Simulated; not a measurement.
# Se on Mo(110): change of the work function, part 3 of 4

How does Se on the hollow site change the work function of Mo(110) as the layer fills?

Plane-wave DFT, PBE, built-in PAW.

So far, work function, upper face (eV): step 2 (the clean slab) 4.60; step 3 (37 atoms, coverage 0.111 ML, cell 3x3) 4.63.

**4. Adsorbate added, k-mesh 6×6×1, coverage 0.25 ML**

System of this step: Se/Mo(110). The cell holds 17 atoms: 16 Mo and 1 Se. Cell: a = 5.456 Å, b = 5.456 Å, c = 27.004 Å, α = 90.0°, β = 90.0°, γ = 70.5°. Vacuum lies along c.

Another coverage, to see how the dipoles act on each other as their distance changes.

File input.yaml:

```yaml
crystal:
  lattice:
    - [4.4547727214, -3.15, 0.0]
    - [4.4547727214, 3.15, 0.0]
    - [0.0, 0.0, 27.0044874923]
  atoms:
    - { symbol: Mo, position: [0.0, 0.0, 0.3332779414] }
    - { symbol: Mo, position: [0.25, 0.25, 0.4157600237] }
    - { symbol: Mo, position: [0.0, 0.0, 0.4990654282] }
    - { symbol: Mo, position: [0.25, 0.25, 0.5785393209] }
    - { symbol: Mo, position: [0.0, 0.5, 0.3332779414] }
    - { symbol: Mo, position: [0.25, 0.75, 0.4157600237] }
    - { symbol: Mo, position: [0.0, 0.5, 0.4990654282] }
    - { symbol: Mo, position: [0.25, 0.75, 0.5785393209] }
    - { symbol: Mo, position: [0.5, 0.0, 0.3332779414] }
    - { symbol: Mo, position: [0.75, 0.25, 0.4157600237] }
    - { symbol: Mo, position: [0.5, 0.0, 0.4990654282] }
    - { symbol: Mo, position: [0.75, 0.25, 0.5785393209] }
    - { symbol: Mo, position: [0.5, 0.5, 0.3332779414] }
    - { symbol: Mo, position: [0.75, 0.75, 0.4157600237] }
    - { symbol: Mo, position: [0.5, 0.5, 0.4990654282] }
    - { symbol: Mo, position: [0.75, 0.75, 0.5785393209] }
    - { symbol: Se, position: [0.42, 0.42, 0.6667220586] }
kpoints:
  mp_grid: { grid: [6, 6, 1] }
hamiltonian:
  xc: pbe
scf:
  occupations: { method: fermi_dirac, width: 0.1 }
  convergence: { dr2_threshold: 1.0e-08 }
efield:
  axis: 3
  dipole_correction: true
  ramp_position: 0.97
  ramp_width: 0.06
relax:
  f_tol: 0.02
  max_steps: 60
  constraints: [{ sites: [0, 1, 4, 5, 8, 9, 12, 13] }]
output:
  dos: { projected: true, e_range: [-8, 4] }
  write_potential: true
  write_density: true
  volumetric_format: npy
  elf: true
```

Started as:

```bash
> dft run input.yaml --threads 4 --pin off --max-ram 16384MiB --backend cpu --events-out ev --progress --plain --runs-dir out
```

Numbers of over 12 decimals in the logs are rounded to 6 here.

Output:

```text
[...]
Crystal: 17 atoms, lattice volume = 757.883 Å³
Basis set: ecut = 420 eV, 14807 PW (Γ), exchange–correlation on 80×80×384 points (8 copies of the dense FFT grid, shifted against one another)
Bands: 144, of which v1, the nominal top of the filled ones, is band 120 counted from 1 (119 counted from 0)
Symmetry: 2 space group operations
[...]
k-points: 13 of 36 (time reversal used)
[...]
SCF iter   1: F=—  HF=-84757.751731 eV  |F-HF|=—  |Δ(HF+E_count)|=         —  Δρ=3.88e-3  dr2=6.58e-1  ethr=1.77e-3  p=-0.015 e·Å  D=-3.53e-3 V/Å  ΔV_dip=0.10 eV  dr2_dipole=3.52e-2  V_vac-E_F(+/−)=4.89/4.79 eV  ⟨swp⟩=9.2  Hψ=9214  notcnv=0
[...]
SCF iter  10: F=-84757.726310 eV  HF=-84757.726310 eV  |F-HF|=9.18e-9  |Δ(HF+E_count)|=   1.80e-8  Δρ=3.96e-7  dr2=2.90e-9  ethr=4.17e-12  p=-0.102 e·Å  D=-2.45e-2 V/Å  ΔV_dip=0.66 eV  dr2_dipole=7.91e-10  V_vac-E_F(+/−)=5.30/4.64 eV  ⟨swp⟩=10.8  Hψ=13283  notcnv=0
SCF 1 converged in 10 iterations: F = -84757.726310 eV  dr2 = 2.90e-9
[...]
relax step   1: F+E_penalty+E_count = -84757.72631049 eV  Δ(F+E_penalty+E_count) = +0.000e0 eV  max|allowed force component| = 3.003e0 eV/Å  Δτ_max = 0.0000 Å  (10 SCF iters, accepted)
[...]
SCF iter  10: F=-84758.366300 eV  HF=-84758.366300 eV  |F-HF|=3.41e-9  |Δ(HF+E_count)|=   2.24e-8  Δρ=3.36e-7  dr2=1.64e-9  ethr=4.17e-12  p=-0.055 e·Å  D=-1.30e-2 V/Å  ΔV_dip=0.35 eV  dr2_dipole=2.02e-10  V_vac-E_F(+/−)=5.00/4.64 eV  ⟨swp⟩=11.6  Hψ=13402  notcnv=0
SCF 2 converged in 10 iterations: F = -84758.366300 eV  dr2 = 1.64e-9
relax step   2: F+E_penalty+E_count = -84758.36630006 eV  Δ(F+E_penalty+E_count) = -6.400e-1 eV  max|allowed force component| = 1.747e0 eV/Å  Δτ_max = 0.1949 Å  (10 SCF iters, accepted)
SCF iter   1: F=—  HF=-84758.631348 eV  |F-HF|=—  |Δ(HF+E_count)|=         —  Δρ=3.37e-3  dr2=1.55e-1  ethr=1.03e-3  p=-0.055 e·Å  D=-1.30e-2 V/Å  ΔV_dip=0.35 eV  dr2_dipole=9.27e-3  V_vac-E_F(+/−)=5.00/4.64 eV  ⟨swp⟩=4.8  Hψ=3583  notcnv=0
[...]
SCF iter   9: F=-84758.606496 eV  HF=-84758.606496 eV  |F-HF|=2.36e-8  |Δ(HF+E_count)|=   3.10e-8  Δρ=8.16e-7  dr2=8.43e-9  ethr=4.17e-12  p=-0.020 e·Å  D=-4.76e-3 V/Å  ΔV_dip=0.13 eV  dr2_dipole=3.85e-10  V_vac-E_F(+/−)=4.78/4.65 eV  ⟨swp⟩=8.8  Hψ=14950  notcnv=0
SCF 3 converged in 9 iterations: F = -84758.606496 eV  dr2 = 8.43e-9
relax step   3: F+E_penalty+E_count = -84758.60649594 eV  Δ(F+E_penalty+E_count) = -2.402e-1 eV  max|allowed force component| = 4.643e-1 eV/Å  Δτ_max = 0.1949 Å  (9 SCF iters, accepted)
[...]
relax step   4: F+E_penalty+E_count = -84758.67648045 eV  Δ(F+E_penalty+E_count) = -6.998e-2 eV  max|allowed force component| = 3.761e-1 eV/Å  Δτ_max = 0.1987 Å  (10 SCF iters, accepted)
[...]
relax step   5: F+E_penalty+E_count = -84758.72612181 eV  Δ(F+E_penalty+E_count) = -4.964e-2 eV  max|allowed force component| = 1.553e-1 eV/Å  Δτ_max = 0.2000 Å  (10 SCF iters, accepted)
[...]
relax step   6: F+E_penalty+E_count = -84758.73961629 eV  Δ(F+E_penalty+E_count) = -1.349e-2 eV  max|allowed force component| = 8.928e-2 eV/Å  Δτ_max = 0.2000 Å  (10 SCF iters, accepted)
[...]
relax step   7: F+E_penalty+E_count = -84758.74241802 eV  Δ(F+E_penalty+E_count) = -2.802e-3 eV  max|allowed force component| = 2.445e-2 eV/Å  Δτ_max = 0.0428 Å  (8 SCF iters, accepted)
SCF iter   1: F=—  HF=-84758.741661 eV  |F-HF|=—  |Δ(HF+E_count)|=         —  Δρ=1.64e-4  dr2=2.44e-4  ethr=5.57e-7  p=0.003 e·Å  D=6.51e-4 V/Å  ΔV_dip=-0.02 eV  dr2_dipole=2.29e-5  V_vac-E_F(+/−)=4.64/4.66 eV  ⟨swp⟩=2.8  Hψ=3160  notcnv=0
[...]
SCF iter   6: F=-84758.742492 eV  HF=-84758.742492 eV  |F-HF|=1.16e-8  |Δ(HF+E_count)|=   9.23e-8  Δρ=7.88e-7  dr2=9.70e-9  ethr=4.17e-12  p=0.003 e·Å  D=6.59e-4 V/Å  ΔV_dip=-0.02 eV  dr2_dipole=4.10e-10  V_vac-E_F(+/−)=4.64/4.66 eV  ⟨swp⟩=10.5  Hψ=13899  notcnv=0
SCF 8 converged in 6 iterations: F = -84758.742492 eV  dr2 = 9.70e-9
relax step   8: F+E_penalty+E_count = -84758.74249203 eV  Δ(F+E_penalty+E_count) = -7.401e-5 eV  max|allowed force component| = 3.707e-3 eV/Å  Δτ_max = 0.0049 Å  (6 SCF iters, accepted)
[...]
WARN: The output density's exchange-correlation potential varies sharply where the density is thin. Do not read a vacuum level from v_tot or v_xc, or from such a field of the output density. On a cell that repeats whose density bears no net charge and no dipole along the vacuum's axis use v_es (v_loc + v_h of the components); under efield.dipole_correction with no amplitude use v_es + v_field, which holds any externa [...]
SCF converged after 6 iterations
Free energy (F): -84758.742492 eV
[...]
Internal energy: -84758.308743 eV  (E = F + TS)
E sigma→0 (E₀):  -84758.525618 eV
Entropy (-TS):   -0.433749 eV (-25.515 meV/atom)
Fermi energy:    4.351976 eV
Dipole field:    D = 0.000645 V/Å  (p = 0.002703 e·Å, saw-weighted, corrected)
Work function:   Φ+ = 4.6383 eV   Φ− = 4.6558 eV
[...]
--- Forces (eV/Å), atoms counted from 1 ---
  atom   1  Mo     0.00009617    -0.00000000     0.43670140
  atom   2  Mo     0.11116255     0.00000000    -0.69135312
  atom   3  Mo    -0.00148351     0.00000000    -0.00069471
  atom   4  Mo    -0.00182856     0.00000000     0.00160886
  atom   5  Mo    -0.00003742    -0.00005082     0.61778636
  atom   6  Mo    -0.00005809     0.02333598    -0.34603702
  atom   7  Mo     0.00080647    -0.00022341     0.00147596
  atom   8  Mo    -0.00043861     0.00150774    -0.00370679
  atom   9  Mo    -0.00003742     0.00005082     0.61778636
  atom  10  Mo    -0.00005809    -0.02333598    -0.34603702
  atom  11  Mo     0.00080647     0.00022341     0.00147596
  atom  12  Mo    -0.00043861    -0.00150774    -0.00370679
  atom  13  Mo     0.00000542    -0.00000000     0.40369932
  atom  14  Mo    -0.11062637     0.00000000    -0.69145942
  atom  15  Mo    -0.00054747    -0.00000000     0.00074415
  atom  16  Mo     0.00208392    -0.00000000     0.00160708
  atom  17  Se     0.00061175    -0.00000000     0.00012329
  max |Σ_I F_I| component: 1.86e-5 eV/Å
--- Band table (eV; the first three rows and the last of 13) ---
  k-point 0: bands = [... 116 lower, 4.7552, 5.0245, 5.1256, 5.2268, 5.2529, 5.4499, 5.5037, 5.5530, ... 20 higher]
  k-point 1: bands = [... 116 lower, 4.6126, 4.7752, 4.8496, 4.9754, 5.1094, 5.1896, 5.2638, 5.2996, ... 20 higher]
  k-point 2: bands = [... 116 lower, 3.8779, 3.9952, 4.0649, 4.3917, 4.5828, 4.7763, 4.9231, 5.0243, ... 20 higher]
  k-point 12: bands = [... 116 lower, 3.5640, 3.5974, 3.6361, 3.6396, 3.6790, 3.7112, 3.7991, 4.1604, ... 20 higher]
--- Relaxed structure (8 steps of the walk, 8 accepted, 0 SCFs on fresh bases) ---
  F+E_penalty+E_count = -84758.74249203 eV   max|allowed force component| = 3.707e-3 eV/Å
  atoms:
    - { symbol: Mo, position: [0.0, 0.0, 0.333278] }
    - { symbol: Mo, position: [0.25, 0.25, 0.415760] }
    - { symbol: Mo, position: [1.6405523835345614e-5, 1.6405523835347945e-5, 0.496618] }
    - { symbol: Mo, position: [0.248876, 0.248876, 0.580712] }
    - { symbol: Mo, position: [2.7755575615628914e-17, 0.5, 0.333278] }
    - { symbol: Mo, position: [0.250000, 0.75, 0.415760] }
    - { symbol: Mo, position: [-3.8050804593292575e-6, 0.500008, 0.500157] }
    - { symbol: Mo, position: [0.237382, 0.762653, 0.578887] }
    - { symbol: Mo, position: [0.5, 2.7755575615628914e-17, 0.333278] }
    - { symbol: Mo, position: [0.75, 0.250000, 0.415760] }
    - { symbol: Mo, position: [0.500008, -3.8050804593292575e-6, 0.500157] }
    - { symbol: Mo, position: [0.762653, 0.237382, 0.578887] }
    - { symbol: Mo, position: [0.5, 0.5, 0.333278] }
    - { symbol: Mo, position: [0.75, 0.75, 0.415760] }
    - { symbol: Mo, position: [0.500002, 0.500002, 0.498872] }
    - { symbol: Mo, position: [0.751134, 0.751134, 0.580709] }
    - { symbol: Se, position: [0.499822, 0.499822, 0.649239] }
```

Run time: 6.3 min. Hardware: 4 threads of Arm Neoverse V1, shared host; peak memory 3.1 GiB; 24 min of CPU time.

Relaxation path:

```
step  energy less that of the first step (eV)  largest force component (eV/Å)
   1                                   0.0000                          3.0032
   2                                  -0.6400                          1.7475
   3                                  -0.8802                          0.4643
   4                                  -0.9502                          0.3761
   5                                  -0.9998                          0.1553
   6                                  -1.0133                          0.0893
   7                                  -1.0161                          0.0244
   8                                  -1.0162                          0.0037
```

The run keeps the 2 symmetry operations that it works with, so distortions that break them were not tested.

The atoms that moved most (Å):

```
atom      dx      dy      dz  length
Se17   0.711   0.000  -0.472   0.854
 Mo8   0.000   0.080   0.009   0.080
Mo12   0.000  -0.080   0.009   0.080
 Mo3   0.000   0.000  -0.066   0.066
 Mo4  -0.010   0.000   0.059   0.060
Mo16   0.010   0.000   0.059   0.059
 Mo7   0.000   0.000   0.029   0.029
Mo11   0.000   0.000   0.029   0.029
```

The relaxed structure:

```
Mo Se
1.0
     4.45477   -3.15000    0.00000
     4.45477    3.15000    0.00000
     0.00000    0.00000   27.00449
Mo Se
16 1
Direct
  0.00000 0.00000 0.33328
  0.25000 0.25000 0.41576
  0.00002 0.00002 0.49662
  0.24888 0.24888 0.58071
  0.00000 0.50000 0.33328
  0.25000 0.75000 0.41576
  0.00000 0.50001 0.50016
  0.23738 0.76265 0.57889
  0.50000 0.00000 0.33328
  0.75000 0.25000 0.41576
  0.50001 0.00000 0.50016
  0.76265 0.23738 0.57889
  0.50000 0.50000 0.33328
  0.75000 0.75000 0.41576
  0.50000 0.50000 0.49887
  0.75113 0.75113 0.58071
  0.49982 0.49982 0.64924
```

Numbers from this step:

| Property | Result |
| --- | --- |
| energy at zero smearing | -84758.5256 eV |
| work function, upper face | 4.638 eV |
| dipole along the normal | 0.002703 e·Å |

The density of states has structure finer than the step of the table below, so its rows give means over 0.25 eV, whole bins alone (the curve runs from -8 to 1.47 eV). Peaks (eV: height): -3.790: 26.5, -3.490: 27.5, -3.100: 28.0, -2.740: 40.8, -2.650: 26.1, -2.020: 31.9, 1.140: 29.2.

Table of density of states by energy, zero at the Fermi level; means over each step:

```
energy (eV)  density of states (states/eV a cell)
      -7.00                                     0
      -6.75                                 0.210
      -6.50                                 0.941
      -6.25                                 0.962
      -6.00                                  1.07
      -5.75                                  1.19
      -5.50                                  2.45
      -5.25                                  4.05
      -5.00                                  9.96
      -4.75                                  18.7
      -4.50                                  17.5
      -4.25                                  21.6
      -4.00                                  18.9
      -3.75                                  24.1
      -3.50                                  18.8
      -3.25                                  22.3
      -3.00                                  24.5
      -2.75                                  27.0
      -2.50                                  19.7
      -2.25                                  21.4
      -2.00                                  21.2
      -1.75                                  23.6
      -1.50                                  22.6
      -1.25                                  18.3
      -1.00                                  15.0
      -0.75                                  12.8
      -0.50                                  12.9
      -0.25                                  11.6
       0.00                                  12.5
       0.25                                  17.0
       0.50                                  20.2
       0.75                                  22.0
       1.00                                  24.1
       1.25                                  24.5
```

Projected DOS per atom over height of the atomic layer and energy from the Fermi level. Layers: Mo4 Mo4 Mo4 Mo4 Se from below.

Values in states/eV, 22 rows by 5 columns, each cell a mean:
```
1.39 1.52 1.44 1.52 0.28
1.39 1.33 1.37 1.40 0.24
1.45 0.97 0.93 1.20 0.24
1.09 0.56 0.52 0.90 0.20
1.20 0.48 0.43 0.82 0.17
1.14 0.54 0.54 1.03 0.30
1.79 0.84 0.80 1.34 0.44
1.58 1.17 1.28 1.40 0.55
1.34 1.17 1.29 1.29 0.74
1.52 1.39 1.25 1.30 0.88
1.16 1.75 1.81 1.13 1.16
0.96 1.19 1.22 1.27 1.06
1.29 1.50 1.16 1.02 1.41
0.60 1.49 1.46 1.03 1.75
0.40 1.20 1.41 0.87 1.22
0.12 0.35 0.40 0.35 0.48
0.05 0.14 0.15 0.08 0.09
0.03 0.10 0.10 0.03 0.02
0.02 0.08 0.08 0.02 0.02
0.00 0.00 0.00 0.00 0.00
0.00 0.00 0.00 0.00 0.00
0.00 0.00 0.00 0.00 0.00
```
Columns: height of the atomic layer (Å) from 9 to 17.5 (not evenly spaced); rows upwards: energy from the Fermi level (eV) from -7.96 to 1.45.

ELF in the ca plane at fractional y = 0.500, with atoms of Mo and Se within 0.2 Å of it. It is the smooth field of the valence electrons, not physical close to the nuclei.

Ten even steps from '0' (0.00) to '9' (0.86), each cell a mean:
```
86763443443377774343344310000000000000000000
67633433343257752343333211000000000000000000
34334433344333323433333333321100000000000000
33334433345433334433334567664310000000000000
34324433344334323443335788887531000000000000
77733433343257752343247888999742000000000000
86763443443487773343357744899852000000000000
74763444443585584343357622799852100000000000
88853443343378862343247866899752000000000000
56423433344235532443236888998631000000000000
33334433345433334433334678876420000000000000
33334433345433334433333445543100000000000000
56533433344235532433333222110000000000000000
88853443343368873343343210000000000000000000
74763444443485584344444310000000000000000000
```
Columns run along c (16.0 Å, from fractional 0.32 to 0.91 of the cell), rows up along a (5.5 Å). Atoms in or near the plane, at fractional coordinates: Mo at (0.33, 0.00), Mo at (0.50, 0.00), Mo at (0.33, 0.50), Mo at (0.50, 0.50), Se at (0.65, 0.50).

Valence density in the ca plane at fractional y = 0.500, with atoms of Mo and Se within 0.2 Å of it. It is the smooth field of the valence electrons, not physical close to the nuclei.

Values in e/Å³, 8 rows by 16 columns, each cell a mean:
```
 4  1  0  0  2  3  0  0  0  0  0  0  0  0  0  0
 1  0  0  0  0  1  0  0  0  0  0  0  0  0  0  0
 1  0  0  0  1  1  0  0  1  1  0  0  0  0  0  0
 6  1  0  0  3  4  0  0  4 12  0  0  0  0  0  0
 4  1  0  0  3  3  0  0  3  7  0  0  0  0  0  0
 1  0  0  0  0  1  0  0  0  0  0  0  0  0  0  0
 1  0  0  0  1  1  0  0  0  0  0  0  0  0  0  0
 6  1  0  0  3  4  0  0  0  0  0  0  0  0  0  0
```
Columns run along c (16.0 Å, from fractional 0.32 to 0.91 of the cell), rows up along a (5.5 Å). Atoms in or near the plane, at fractional coordinates: Mo at (0.33, 0.00), Mo at (0.50, 0.00), Mo at (0.33, 0.50), Mo at (0.50, 0.50), Se at (0.65, 0.50).

Electrostatic potential energy in the ca plane at fractional y = 0.500, with atoms of Mo and Se within 0.2 Å of it. With pseudopotentials it is smooth inside the atoms' cores, unlike the true potential.

Ten even steps from '0' (-69 eV) to '9' (9 eV), each cell a mean:
```
00048999999620026999999999999999999999999999
43478999999853358999999999999999999999999999
87789998999987789999999999999999999999999999
88899998999998899999999999999999999999999999
77789998999987789999999888899999999999999999
42468999999853358999998767789999999999999999
00048999999620027999998688779999999999999999
00037999998610016999997788779999999999999999
20258999999731147999998677679999999999999999
65689999999875578999999877799999999999999999
88899998999988889999999999999999999999999999
88899998999988889999999999999999999999999999
65689999999875578999999999999999999999999999
20258999999731137999999999999999999999999999
00037999999610016899999999999999999999999999
```
Columns run along c (16.0 Å, from fractional 0.32 to 0.91 of the cell; values clipped at the 3rd and 97th percentile), rows up along a (5.5 Å). Atoms in or near the plane, at fractional coordinates: Mo at (0.33, 0.00), Mo at (0.50, 0.00), Mo at (0.33, 0.50), Mo at (0.50, 0.50), Se at (0.65, 0.50).

The relaxation took 8 steps and lowered the energy by 1.0 eV; the largest force on the free atoms ends at 0.0037 eV/Å.

By hand: a sheet of dipoles makes a step −p/(ε₀A) in the electron's potential. With e/ε₀ = 180.95 V·Å, p = 0.002703 e·Å and A = 28.07 Å², that is −180.95 × (0.002703) / 28.07 = -0.017 eV, and the two vacuum levels of the run differ by -0.017 eV.

The covered face has 4.64 eV, +0.04 eV against the clean one; the bare back face has moved by -0.04 eV, a measure of how thin the slab is.

[end of part 3 of 4]

[Logs are printed without paths, hosts, clocks, repeated set-up lines and the standing remarks that a program may print on its own settings, such as how far it seeks lower states.]

[Hosts, paths, dates, database ids (printed as entryN), source tags and the programs' standing remarks are cut or masked in the printed files.]

[Maps of the electrostatic potential energy from the program leave out the sawtooth potential of an applied field or a dipole correction, so their vacuum need not be flat; planar profiles and work functions include it.]

[The density of states shown here was stored with 400 of the rows of the run's finer table, so its peaks can read low, often by over a quarter, or be missed, and its means over a window can be off by a tenth or more.]
